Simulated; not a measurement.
# Calculated records

Some values are withheld and marked by numbers in brackets.

```json
{"subject": "The stack of 1T-BiTeI under honeycomb InAs, upper layer turned by 180° under a gate", "lattice_ang": [[4.3477, -0.0, 0.0], [-2.1738, 3.7652, 0.0], [0.0, 0.0, 44.2452]], "atoms": [["I", 0.6667, 0.3333, 0.4181], ["Bi", 1.0, 1.0, 0.4654], ["Te", 0.3333, 0.6667, 0.5046], ["As", 0.6667, 0.3333, 0.5664], ["In", 1.0, 1.0, 0.5819]], "method": "plane-wave DFT, PBE-D3(BJ), built-in PAW (and 1 further level or step)", "program": "unnamed code", "settings_of_one_run": "cutoff 420 eV, 48×48×1 k-mesh, Fermi-Dirac occupations, smearing width 0.05 eV, 2 layers, stack of 1T-BiTeI under honeycomb InAs, upper layer turned by 180°, gates one, above, added electrons 0, PAW set soft 2, distance from the layer to a gate 5 Å", "cost": "11 runs, 64 min in all on 4 threads of Arm Neoverse V1, shared host (the runs of this entry)", "notes": "The program’s warnings: xc potential rough in thin density. Spin-orbit coupling is left out, which matters for the bands of elements this heavy.", "results": {"gap_with_uncharged_gates": "1.11 eV", "gate_voltage_at_11x1e13_holes_per_cm2": "[1]", "gate_voltage_at_6x1e13_electrons_per_cm2": "+4.46 V", "total_capacitance_near_9x1e13_holes_per_cm2": "2.27 µF/cm²"}}
```

Q: Give the missing entries.

[1] gate voltage at 11×10¹³ holes per cm² (1T-BiTeI under honeycomb InAs, AA'): -8.25 V. Putting 11×10¹³ holes per cm² on the layer takes -8.25 V on the gate; how far the Fermi level moves against the bands is taken for single layers without spin and with an even electron count alone.

[Logs are printed without paths, hosts, clocks, repeated set-up lines and the standing remarks that a program may print on its own settings, such as how far it seeks lower states.]

[Hosts, paths, dates, database ids (printed as entryN), source tags and the programs' standing remarks are cut or masked in the printed files.]

[Maps of the electrostatic potential energy from the program leave out the sawtooth potential of an applied field or a dipole correction, so their vacuum need not be flat; planar profiles and work functions include it.]
